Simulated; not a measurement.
**A faulty run on liquid (Cs,Li)F at 1000 K (112 atoms)**

Program: an electronic-structure code. The cell: 22 Cs, 34 Li and 56 F.

input.yaml reads:

```yaml
crystal:
  lattice:
    - [13.34624, 0.0, 0.0]
    - [0.0, 13.34624, 0.0]
    - [0.0, 0.0, 13.34624]
  atoms:
    - { symbol: Cs, position: [0.50696, 0.09783, 0.27736] }
    - { symbol: Cs, position: [0.93906, 0.69585, 0.0541] }
    - { symbol: Cs, position: [0.68465, 0.53488, 0.18269] }
    - { symbol: Cs, position: [0.45034, 0.71833, 0.79793] }
    - { symbol: Cs, position: [0.28887, 0.14382, 0.81702] }
    - { symbol: Cs, position: [0.45367, 0.3486, 0.01946] }
    - { symbol: Cs, position: [0.97842, 0.87344, 0.54703] }
    - { symbol: Cs, position: [0.04103, 0.24821, 0.04672] }
    - { symbol: Cs, position: [0.78844, 0.31379, 0.98935] }
    - { symbol: Cs, position: [0.90584, 0.23138, 0.37532] }
    - { symbol: Cs, position: [0.24378, 0.70823, 0.57399] }
    - { symbol: Cs, position: [0.2357, 0.07334, 0.40665] }
    - { symbol: Cs, position: [0.82612, 0.03237, 0.71429] }
    - { symbol: Cs, position: [0.53743, 0.74309, 0.29453] }
    - { symbol: Cs, position: [0.05084, 0.1661, 0.65357] }
    - { symbol: Cs, position: [0.50647, 0.39564, 0.7343] }
    - { symbol: Cs, position: [0.73762, 0.53681, 0.8019] }
    - { symbol: Cs, position: [0.90052, 0.38959, 0.59332] }
    [... 88 atom lines left out ...]
    - { symbol: F, position: [0.08446, 0.73124, 0.4173] }
    - { symbol: F, position: [0.13686, 0.91541, 0.22633] }
    - { symbol: F, position: [0.84297, 0.89119, 0.87054] }
    - { symbol: F, position: [0.15384, 0.2969, 0.79466] }
    - { symbol: F, position: [0.6227, 0.54535, 0.621] }
    - { symbol: F, position: [0.25781, 0.21596, 0.26118] }
kpoints:
  mp_grid: { grid: [1, 1, 1] }
hamiltonian:
  xc: pbe
scf:
  occupations: { method: fermi_dirac, width: 0.05 }
  eigensolver:
    kind:
      support_functions: { accuracy: low, density_matrix: { truncated: {} } }
  max_iter: 50
output:
  forces: true
  eigenvalues: true
  populations: true
```

Run with:

```bash
$ dft run input.yaml --threads 4 --pin off --max-ram 15872MiB --backend cpu --events-out ev --progress --plain --runs-dir out
```

What it wrote:

```text
Error: 2 input errors — fix all and re-run
  1. scf.eigensolver.kind.support_functions.density_matrix.truncated with output.eigenvalues: true / output.band_residual_tolerance — output.eigenvalues: true solves for levels over bands that are not computed with a truncated density matrix; leave output.eigenvalues out, or use density_matrix: full
  2. scf.eigensolver.kind.support_functions.density_matrix.truncated with output.populations / output.dos.projected / output.hubbard — populations and occupation matrices are of bands that are not computed with a truncated density matrix; use density_matrix: full
```

Elapsed: 0.03 s, on 4 threads of Arm Neoverse V1, shared host; peak memory 0.032 GiB.

**Question.** What is wrong with this input, and how is it mended?

Levels asked of a truncated density matrix: support_functions.accuracy = "low" and support_functions.density_matrix.truncated = {}.

The fix is to ask for no levels or populations, or keep the full density matrix.

The program refused it before any cycle.

[Logs are printed without paths, hosts, clocks, repeated set-up lines and the standing remarks that a program may print on its own settings, such as how far it seeks lower states.]

[Hosts, paths, dates, database ids (printed as entryN), source tags and the programs' standing remarks are cut or masked in the printed files.]
